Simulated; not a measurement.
# Scatterers in a linear Tl chain

Wanted: T(E), conductance and thermopower of the chain with each of a few defects.

Calculated with an electronic-structure code; DFT PBE, plane waves, PAW; relaxation of a chain's period, in the first sound run; inputs show where later runs differ.

**1. The structure**

The cell holds 1 atom: 1 Tl. Its edges and angles: a = 7.500 Å, b = 7.500 Å, c = 2.697 Å, α = 90.0°, β = 90.0°, γ = 90.0°. Vacuum lies along a and b. The structure's axis is c.

**2. Relaxation of atoms and period**

Band widths follow the bond lengths, so the chain is relaxed first. The atoms and the third cell vector are free; the box across stays fixed as vacuum. Moments are seeded so that a magnetic state can form if it lies lower. A Fermi-Dirac smearing is set since the result may be a metal. The pressure printed is a third of the stress's trace over the whole box, vacuum included; only the stress along the axis is relaxed.

The input, input.yaml:

```yaml
crystal:
  lattice:
    - [7.5, 0.0, 0.0]
    - [0.0, 7.5, 0.0]
    - [0.0, 0.0, 2.697]
  atoms:
    - { symbol: Tl, position: [0.5, 0.5, 0.0], spin: 0.5 }
magnetization:
  spin_polarized: true
kpoints:
  mp_grid: { grid: [1, 1, 30] }
scf:
  occupations: { method: fermi_dirac, width: 0.05 }
hamiltonian:
  xc: pbe
relax:
  cell: { fix: [a, b, alpha, beta, gamma] }
  max_steps: 60
```

Started as:

```bash
$ dft run input.yaml --threads 4 --pin off --max-ram 8192MiB --backend cpu --events-out ev --progress --plain --runs-dir out
```

Numbers of over 12 decimals in the logs are rounded to 6 here.

Output:

```text
Engine: dft, x86_64-unknown-linux-gnu
Pseudopotentials: kind: paw
Pseudopotential: Tl, paw, valence charge 13, recommended cutoff 420 eV (normal), Tl.paw
Functional definition: PBE
  parameter kappa = 0.804
  parameter beta = 0.066725
  exchange = pbe_x(kappa = kappa, mu = beta*pi^2/3)
  correlation = pbe_c(beta = beta)
Crystal: 1 atoms, lattice volume = 151.706 Å³
Basis set: ecut = 420 eV, 3017 PW (Γ), exchange–correlation on 108×108×40 points (8 copies of the dense FFT grid, shifted against one another)
Bands: 11, of which v1, the nominal top of the filled ones, is band 7 counted from 1 (6 counted from 0)
Symmetry: 16 space group operations
Space group: P4/mmm (ITA 123), of the structure as read, at distance tolerance 5.3e-5 Å
Magnetic group: BNS 123.339 (UNI 999), of the structure as read, at distance tolerance 5.3e-5 Å
k-points: 16 of 30
Non-local potential: Tl, projectors of the file, l = 0: 2, l = 1: 2, l = 2: 2, l = 3: 1
PAW form: soft (Blöchl's): semilocal exchange-correlation on the pseudo side does not see the compensation charge
PAW one-centre angular grid: Tl, 590 points (default); XC on 64 Gauss nodes
Initial density: superposition of atomic densities (neutral atoms: chi_scale 0, normalization atom)
Starting moments: Σ|m| = 0.5 μB on 1 of 1 site
Initial wavefunctions: pseudopotential atomic-orbital guess
Functional: x = pbe(κ = 0.804, μ = 0.219515), c = pbe(β = 0.066725)
iter 1 solved again at ethr=9.36e-4 eV; its pass at ethr=3.10e-3 eV (dr2=1.22e-1 eV) is discarded
SCF iter   1: F=—  HF=-11442.931929 eV  |F-HF|=—  |Δ(HF+E_count)|=         —  Δρ=9.94e-3 (↑9.94e-3 ↓8.07e-3)  dr2=1.25e-1  dr2_m=9.51e-2  M=0.102 μB ∫|m|=0.102 μB  β_m=0.30  ethr=9.36e-4  ⟨swp⟩=1.0  Hψ=2858  notcnv=0
preconditioner: auto → none  [insulator: Δε(μ)=0.121 eV  Ē_g=14.130 eV  σ=0.050 eV  W_gap=0.54  n_scr=12 (ndim 8)  ℏωp=10.9 eV  f_vac=0.605  D(μ)=1.58/eV (n_scr^D=8)  ε∞_Penn≈1.6]
SCF iter   2: F=—  HF=-11442.919199 eV  |F-HF|=—  |Δ(HF+E_count)|=   1.27e-2  Δρ=6.78e-3 (↑6.78e-3 ↓5.88e-3)  dr2=4.69e-2  dr2_m=4.85e-2  M=0.083 μB ∫|m|=0.083 μB  β_m=0.30  ethr=9.36e-4  ⟨swp⟩=2.0  Hψ=423  notcnv=0
preconditioner: auto → LDOS  [metal: Δε(μ)=0.107 eV  Ē_g=14.087 eV  σ=0.050 eV  W_gap=0.49  n_scr=12 (ndim 8)  ℏωp=10.9 eV  f_vac=0.618  D(μ)=1.46/eV (n_scr^D=8)]
spin=Collinear: LDOS preconditioning applied to the charge; magnetization (m = ρ↑ − ρ↓) channel mixes plain (no charge-response kernel on spin).
SCF iter   3: F=—  HF=-11442.912280 eV  |F-HF|=—  |Δ(HF+E_count)|=   6.92e-3  Δρ=4.47e-3 (↑3.99e-3 ↓4.47e-3)  dr2=9.67e-4  dr2_m=2.45e-2  M=0.072 μB ∫|m|=0.072 μB  β_m=0.30  ethr=3.61e-4  ⟨swp⟩=2.6  Hψ=708  notcnv=0
SCF iter   4: F=—  HF=-11442.915820 eV  |F-HF|=—  |Δ(HF+E_count)|=   3.54e-3  Δρ=3.00e-3 (↑2.96e-3 ↓3.00e-3)  dr2=1.57e-4  dr2_m=1.23e-2  M=0.065 μB ∫|m|=0.065 μB  β_m=0.30  ethr=7.44e-6  ⟨swp⟩=2.8  Hψ=780  notcnv=0  defer=8
SCF iter   5: F=—  HF=-11442.917695 eV  |F-HF|=—  |Δ(HF+E_count)|=   1.88e-3  Δρ=2.14e-3 (↑2.14e-3 ↓2.09e-3)  dr2=3.00e-5  dr2_m=6.21e-3  M=0.058 μB ∫|m|=0.058 μB  β_m=0.30  ethr=1.21e-6  ⟨swp⟩=1.9  Hψ=423  notcnv=0  defer=8
SCF iter   6: F=—  HF=-11442.918646 eV  |F-HF|=—  |Δ(HF+E_count)|=   9.51e-4  Δρ=1.51e-3 (↑1.51e-3 ↓1.50e-3)  dr2=2.02e-6  dr2_m=3.14e-3  M=0.053 μB ∫|m|=0.053 μB  β_m=0.30  ethr=2.31e-7  ⟨swp⟩=2.3  Hψ=534  notcnv=0  defer=8
SCF iter   7: F=—  HF=-11442.919148 eV  |F-HF|=—  |Δ(HF+E_count)|=   5.02e-4  Δρ=1.07e-3 (↑1.07e-3 ↓1.07e-3)  dr2=6.88e-7  dr2_m=1.59e-3  M=0.048 μB ∫|m|=0.048 μB  β_m=0.30  ethr=1.55e-8  ⟨swp⟩=2.0  Hψ=561  notcnv=0  defer=8
Mixer restart at iter 7: flushing history
spin-set hold released at iteration 7 (site moments contracting): the magnetisation degrees of freedom join the quasi-Newton model from the next iteration; the mixer history was flushed
SCF iter   8: F=—  HF=-11442.919418 eV  |F-HF|=—  |Δ(HF+E_count)|=   2.71e-4  Δρ=7.63e-4 (↑7.63e-4 ↓7.63e-4)  dr2=4.00e-7  dr2_m=8.09e-4  M=0.043 μB ∫|m|=0.044 μB  β_m=0.65  ethr=5.29e-9  ⟨swp⟩=2.0  Hψ=561  notcnv=0  defer=8
SCF iter   9: F=—  HF=-11442.919791 eV  |F-HF|=—  |Δ(HF+E_count)|=   3.73e-4  Δρ=6.56e-5 (↑6.56e-5 ↓6.45e-5)  dr2=2.76e-8  dr2_m=5.88e-6  M=0.026 μB ∫|m|=0.027 μB  β_m=0.82  ethr=3.08e-9  ⟨swp⟩=3.0  Hψ=612  notcnv=0  defer=8
SCF iter  10: F=—  HF=-11442.919827 eV  |F-HF|=—  |Δ(HF+E_count)|=   3.59e-5  Δρ=4.89e-5 (↑4.89e-5 ↓4.89e-5)  dr2=8.60e-9  dr2_m=3.32e-6  M=0.020 μB ∫|m|=0.021 μB  β_m=0.91  ethr=2.12e-10  ⟨swp⟩=5.3  Hψ=1282  notcnv=0
SCF iter  11: F=—  HF=-11442.919880 eV  |F-HF|=—  |Δ(HF+E_count)|=   5.28e-5  Δρ=5.21e-6 (↑5.21e-6 ↓4.80e-6)  dr2=8.53e-8  dr2_m=1.60e-8  M=0.001 μB ∫|m|=0.001 μB  β_m=0.87  ethr=6.61e-11  ⟨swp⟩=6.1  Hψ=1388  notcnv=0
SCF iter  12: F=—  HF=-11442.919880 eV  |F-HF|=—  |Δ(HF+E_count)|=   2.21e-7  Δρ=1.90e-6 (↑1.90e-6 ↓1.76e-6)  dr2=1.38e-8  dr2_m=7.48e-10  M=0.000 μB ∫|m|=0.000 μB  β_m=0.80  ethr=6.61e-11  ⟨swp⟩=4.2  Hψ=1098  notcnv=0
SCF iter  13: F=—  HF=-11442.919880 eV  |F-HF|=—  |Δ(HF+E_count)|=   1.02e-8  Δρ=4.47e-7 (↑4.47e-7 ↓4.01e-7)  dr2=7.23e-10  dr2_m=4.37e-11  M=0.000 μB ∫|m|=0.000 μB  β_m=0.90  ethr=6.61e-11  ⟨swp⟩=3.4  Hψ=915  notcnv=0
SCF iter  14: F=-11442.919880 eV  HF=-11442.919880 eV  |F-HF|=6.37e-11  |Δ(HF+E_count)|=   2.12e-9  Δρ=7.45e-8 (↑7.02e-8 ↓7.45e-8)  dr2=3.14e-11  dr2_m=4.43e-13  M=0.000 μB ∫|m|=0.000 μB  ethr=5.56e-12  ⟨swp⟩=2.8  Hψ=726  notcnv=0
WARN: the starting moments were not kept: the SCF closed with an absolute magnetisation of 7.9e-6 μB, where they sum to 0.5 μB in size (1 site). That is at most 0.1 of that sum. Measured as dr2_m measures the in/out step, that magnetisation stands 3.2e-12 eV from none, at or under the dr2_threshold of 1.0e-7 eV: it is no larger than a step whose dr2_m would equal this threshold. The system may hold no moment; this SC [...]
SCF 1 converged in 14 iterations: F = -11442.919880 eV  dr2 = 3.14e-11
  greatest PAW one-centre occupation: 0.964 electrons in one spin orbital (limit 2), on the Tl atom at site 0 (counted from 0), in its partial waves of l = 2
relax step   1: F+E_penalty+E_count = -11442.91988046 eV  Δ(F+E_penalty+E_count) = +0.000e0 eV  max|allowed force component| = 0.000e0 eV/Å  Δτ_max = 0.0000 Å  P = +1.331 GPa  Ω = 151.706 Å³  fix = [a, b, alpha, beta, gamma]  reactions: a +0.220, b +0.220 GPa  (14 SCF iters, dr2 threshold 1.00e-7 eV, accepted)
Crystal: 1 atoms, lattice volume = 159.145 Å³
Basis set: ecut = 420 eV, 3129 PW (Γ), exchange–correlation on 108×108×40 points (8 copies of the dense FFT grid, shifted against one another)
[...]
iter 8 did not close the SCF: its close was put off for a magnetic moment that had not settled (scf_convergence_deferred on its scf_iter line)
SCF iter   8: F=-11443.101378 eV  HF=-11443.101378 eV  |F-HF|=3.72e-9  |Δ(HF+E_count)|=   3.93e-8  Δρ=7.11e-7 (↑7.11e-7 ↓7.03e-7)  dr2=3.34e-12  dr2_m=7.63e-10  M=-0.005 μB ∫|m|=0.005 μB  β_m=0.81  ethr=1.00e-12  ⟨swp⟩=1.0  Hψ=1268  notcnv=0
iter 9 did not close the SCF: its close was put off for a magnetic moment that had not settled (scf_convergence_deferred on its scf_iter line)
SCF iter   9: F=-11443.101378 eV  HF=-11443.101378 eV  |F-HF|=1.56e-10  |Δ(HF+E_count)|=   1.50e-7  Δρ=1.49e-7 (↑1.49e-7 ↓1.40e-7)  dr2=9.69e-13  dr2_m=3.15e-11  M=-0.001 μB ∫|m|=0.001 μB  β_m=0.92  ethr=1.00e-12  ⟨swp⟩=1.0  Hψ=1534  notcnv=0
SCF iter  10: F=-11443.101378 eV  HF=-11443.101378 eV  |F-HF|=3.64e-12  |Δ(HF+E_count)|=   6.47e-9  Δρ=5.73e-9 (↑5.73e-9 ↓4.77e-9)  dr2=4.14e-14  dr2_m=3.66e-14  M=-0.000 μB ∫|m|=0.000 μB  ethr=1.00e-12  ⟨swp⟩=1.0  Hψ=1309  notcnv=0
the starting moments were not kept: the SCF closed with an absolute magnetisation of 1.2e-5 μB, where they sum to 0.5 μB in size (1 site). That is at most 0.1 of that sum. Measured as dr2_m measures the in/out step, that magnetisation stands 7.1e-12 eV from none, at or under the dr2_threshold of 1.0e-7 eV: it is no larger than a step whose dr2_m would equal this threshold.
SCF 3 converged in 10 iterations: F = -11443.101378 eV  dr2 = 4.14e-14
relax step   3: F+E_penalty+E_count = -11443.10137834 eV  Δ(F+E_penalty+E_count) = -6.404e-2 eV  max|allowed force component| = 0.000e0 eV/Å  Δτ_max = 0.0000 Å  P = +0.328 GPa  Ω = 166.540 Å³  energy of the carried Pulay correction = -9.188e-4 eV  fix = [a, b, alpha, beta, gamma]  reactions: a +0.183, b +0.183 GPa  (10 SCF iters, dr2 threshold 1.00e-7 eV, accepted)
[...]
relax step   4: F+E_penalty+E_count = -11443.10792073 eV  Δ(F+E_penalty+E_count) = -6.542e-3 eV  max|allowed force component| = 0.000e0 eV/Å  Δτ_max = 0.0000 Å  P = +0.155 GPa  Ω = 169.654 Å³  energy of the carried Pulay correction = -1.098e-3 eV  fix = [a, b, alpha, beta, gamma]  reactions: a +0.182, b +0.182 GPa  (10 SCF iters, dr2 threshold 1.00e-7 eV, accepted)
[...]
relax step   5: F+E_penalty+E_count = -11443.10812207 eV  Δ(F+E_penalty+E_count) = -2.013e-4 eV  max|allowed force component| = 0.000e0 eV/Å  Δτ_max = 0.0000 Å  P = +0.129 GPa  Ω = 170.263 Å³  energy of the carried Pulay correction = -1.133e-3 eV  fix = [a, b, alpha, beta, gamma]  reactions: a +0.181, b +0.181 GPa  (9 SCF iters, dr2 threshold 2.57e-8 eV, accepted)
Basis set: ecut = 420 eV, 3339 PW (Γ), exchange–correlation on 108×108×48 points (8 copies of the dense FFT grid, shifted against one another)
Initial wavefunctions: pseudopotential atomic-orbital guess (no wavefunctions were taken with the density)
iter 1 solved again at ethr=9.86e-8 eV; its pass at ethr=3.10e-3 eV (dr2=1.28e-5 eV) is discarded
SCF iter   1: F=—  HF=-11443.109068 eV  |F-HF|=—  |Δ(HF+E_count)|=         —  Δρ=2.59e-5 (↑2.59e-5 ↓2.59e-5)  dr2=4.70e-7  dr2_m=8.29e-13  M=-0.000 μB ∫|m|=0.000 μB  β_m=0.30  ethr=9.86e-8  ⟨swp⟩=3.4  Hψ=3224  notcnv=0
preconditioner: auto → none  [insulator: Δε(μ)=0.112 eV  Ē_g=13.364 eV  σ=0.050 eV  W_gap=0.51  n_scr=12 (ndim 8)  ℏωp=10.3 eV  f_vac=0.636  D(μ)=2.60/eV (n_scr^D=8)  ε∞_Penn≈1.6]
SCF iter   2: F=—  HF=-11443.109068 eV  |F-HF|=—  |Δ(HF+E_count)|=   7.17e-8  Δρ=1.81e-5 (↑1.81e-5 ↓1.81e-5)  dr2=2.17e-7  dr2_m=8.69e-13  M=-0.000 μB ∫|m|=0.000 μB  β_m=0.59  ethr=3.61e-9  ⟨swp⟩=2.0  Hψ=414  notcnv=0
SCF iter   3: F=—  HF=-11443.109077 eV  |F-HF|=—  |Δ(HF+E_count)|=   8.55e-6  Δρ=1.92e-6 (↑1.92e-6 ↓1.92e-6)  dr2=6.20e-9  dr2_m=9.62e-13  M=-0.000 μB ∫|m|=0.000 μB  β_m=0.56  ethr=1.67e-9  ⟨swp⟩=2.0  Hψ=576  notcnv=0
SCF iter   4: F=—  HF=-11443.109077 eV  |F-HF|=—  |Δ(HF+E_count)|=   9.01e-8  Δρ=3.42e-7 (↑3.42e-7 ↓3.36e-7)  dr2=3.20e-10  dr2_m=1.02e-12  M=-0.000 μB ∫|m|=0.000 μB  β_m=0.78  ethr=4.77e-11  ⟨swp⟩=2.0  Hψ=576  notcnv=0
SCF iter   5: F=—  HF=-11443.109086 eV  |F-HF|=—  |Δ(HF+E_count)|=   9.75e-6  Δρ=8.15e-8 (↑6.05e-8 ↓8.15e-8)  dr2=1.40e-10  dr2_m=1.14e-12  M=-0.000 μB ∫|m|=0.000 μB  β_m=0.59  ethr=2.46e-12  ⟨swp⟩=3.2  Hψ=652  notcnv=0
SCF iter   6: F=—  HF=-11443.109086 eV  |F-HF|=—  |Δ(HF+E_count)|=   1.08e-9  Δρ=5.62e-8 (↑3.88e-8 ↓5.62e-8)  dr2=4.40e-11  dr2_m=1.17e-12  M=-0.000 μB ∫|m|=0.000 μB  β_m=0.80  ethr=1.07e-12  ⟨swp⟩=1.6  Hψ=385  notcnv=0
SCF iter   7: F=-11443.109086 eV  HF=-11443.109086 eV  |F-HF|=3.64e-12  |Δ(HF+E_count)|=  7.89e-10  Δρ=3.02e-8 (↑3.02e-8 ↓2.88e-8)  dr2=1.96e-13  dr2_m=1.32e-12  M=-0.000 μB ∫|m|=0.000 μB  ethr=1.00e-12  ⟨swp⟩=4.0  Hψ=1482  notcnv=0
the starting moments were not kept: the SCF closed with an absolute magnetisation of 1.1e-4 μB, where they sum to 0.5 μB in size (1 site). That is at most 0.1 of that sum.
SCF 6 converged in 7 iterations: F = -11443.109086 eV  dr2 = 1.96e-13
relax step   6: F+E_penalty+E_count = -11443.10908641 eV  Δ(F+E_penalty+E_count) = -9.643e-4 eV  max|allowed force component| = 0.000e0 eV/Å  Δτ_max = 0.0000 Å  P = +0.133 GPa  Ω = 170.263 Å³  fix = [a, b, alpha, beta, gamma]  reactions: a +0.179, b +0.179 GPa  stress off target by 3.99e-2 GPa on what of the cell is left free  SCF on the basis re-selected at this cell (its energy is not comparable with the rows above)  (7 SCF iters)
basis re-selected at this cell: Δ(F+E_penalty+E_count) = -9.643e-4 eV, ΔP = +0.004 GPa vs the last step (what re-selecting the basis moved, of the pressure what is left beyond the Pulay correction that the steps carried, after the strain that the cell walked since its last selection, with what the two solves' SCF thresholds leave and, on support functions, any second-order correction that the steps lacked; it is no measure of the basis error at this ecutwfc). The dense FFT grid was sized anew with the basis: this SCF ran on 54×54×24 points, the steps before it on 54×54×20, so part of this shift can come from that change (see relax.cell in the input reference). [rest of the remark cut]
SCF converged after 7 iterations
Magnetization: -0.0001 μB (6.4999 up, 6.5001 down)
Absolute magnetization: 0.0001 μB (∫|ρ↑−ρ↓|, with the PAW one-centre terms)
Spin contamination: 0.0000 ħ² per cell (⟨S²⟩ above its minimum at these occupations)
Per-site moments (μB) at R_I (Å): [(-2.6168706353021064e-5, 1.248597)]
Free energy (F): -11443.109086 eV
Harris-Foulkes:  -11443.109086 eV  (|F-HF|=3.64e-12)
Internal energy: -11443.087531 eV  (E = F + TS)
E sigma→0 (E₀):  -11443.098309 eV
Entropy (-TS):   -0.021555 eV (-21.555 meV/atom)
Fermi energy:    -0.719831 eV
--- Per-component energies (eV) ---
  E_band       = -142.399859
  E_kinetic    = 332.446444
  E_local      = -2184.597159  (includes V_loc(G=0)·N_el)
  E_nonlocal   = 317.122705
  E_hartree    = 902.434420
  E_xc         = -229.649280
  E_vxc        = -140.487076  (∫ρ·V_xc dr)
  E_paw        = -10163.503138  (= ΣΔE_a)
  E_vpaw       = -271.753665  (= ΣTr[D̂ρ^β])
  E_aug_tail   = 0.000033  (compensation charges beyond the density's cutoff)
  E_ewald      = -417.341556
  E_smearing   = -0.021555  (= −TS)
  E_closure    = -0.000000  (closes the sum)
  Σ components = -11443.109086   (vs F -11443.109086, Δ=0.00e0)
--- Forces (eV/Å), atoms counted from 1 ---
  atom   1  Tl     0.00000000    -0.00000000     0.00000000
  max |Σ_I F_I| component: 1.89e-29 eV/Å
--- Stress (GPa, compression-positive) ---
        0.179318       0.000000      -0.000000
        0.000000       0.179318       0.000000
       -0.000000       0.000000       0.039861
  P = ⅓ Tr σ = 0.1328 GPa (1.328 kbar)
--- Relaxed structure (5 steps of the walk, 5 accepted, 1 SCFs on fresh bases) ---
  F+E_penalty+E_count = -11443.10908641 eV   max|allowed force component| = 0.000e0 eV/Å   (the final SCF, on the basis selected at the relaxed cell)
  cell:  # Å, volume = 170.2632 Å³
    - [7.5, 0, 0]
    - [0, 7.5, 0]
    - [0, 0, 3.026901]
  atoms:
    - { symbol: Tl, position: [0.5, 0.5, 0.0] }
```

It took 17 s on 4 threads of Intel Xeon Platinum 8259CL at 2.50GHz (Skylake/Cascade Lake), shared host; peak memory 0.5 GiB.

Step by step:

```
step  energy less that of the first step (eV)  largest force component (eV/Å)  pressure (GPa)  volume (Å³)
   1                                   0.0000                          0.0000            1.33       151.71
   2                                  -0.1175                          0.0000            0.83       159.14
   3                                  -0.1815                          0.0000            0.33       166.54
   4                                  -0.1880                          0.0000            0.15       169.65
   5                                  -0.1882                          0.0000            0.13       170.26
  6*                                  -0.1892                          0.0000            0.13       170.26
```

Relaxation steps marked * repeat the geometry before them on a plane-wave basis chosen anew for their cell, so energy and pressure can jump there.

```
cell as run  before  after   change
      c (Å)   2.697  3.027  +12.2 %
```

The relaxed structure:

```xyz
1
Lattice="7.5000 0.0000 0.0000 0.0000 7.5000 0.0000 0.0000 0.0000 3.0269" Properties=species:S:1:pos:R:3
Tl    3.7500    3.7500    0.0000
```

This step gave:

```yaml
energy_at_zero_smearing: -11443.0983 eV
cell_length_along_the_wire: 3.027 Å
```

The cell's length comes to 3.027 Å with no moment. That is +12 % against the start, more than a small adjustment.

The cell grew by 12.2 % in its periodic edges.

[end of part 1 of 7]

[Logs are printed without paths, hosts, clocks, repeated set-up lines and the standing remarks that a program may print on its own settings, such as how far it seeks lower states.]

[Hosts, paths, dates, database ids (printed as entryN), source tags and the programs' standing remarks are cut or masked in the printed files.]
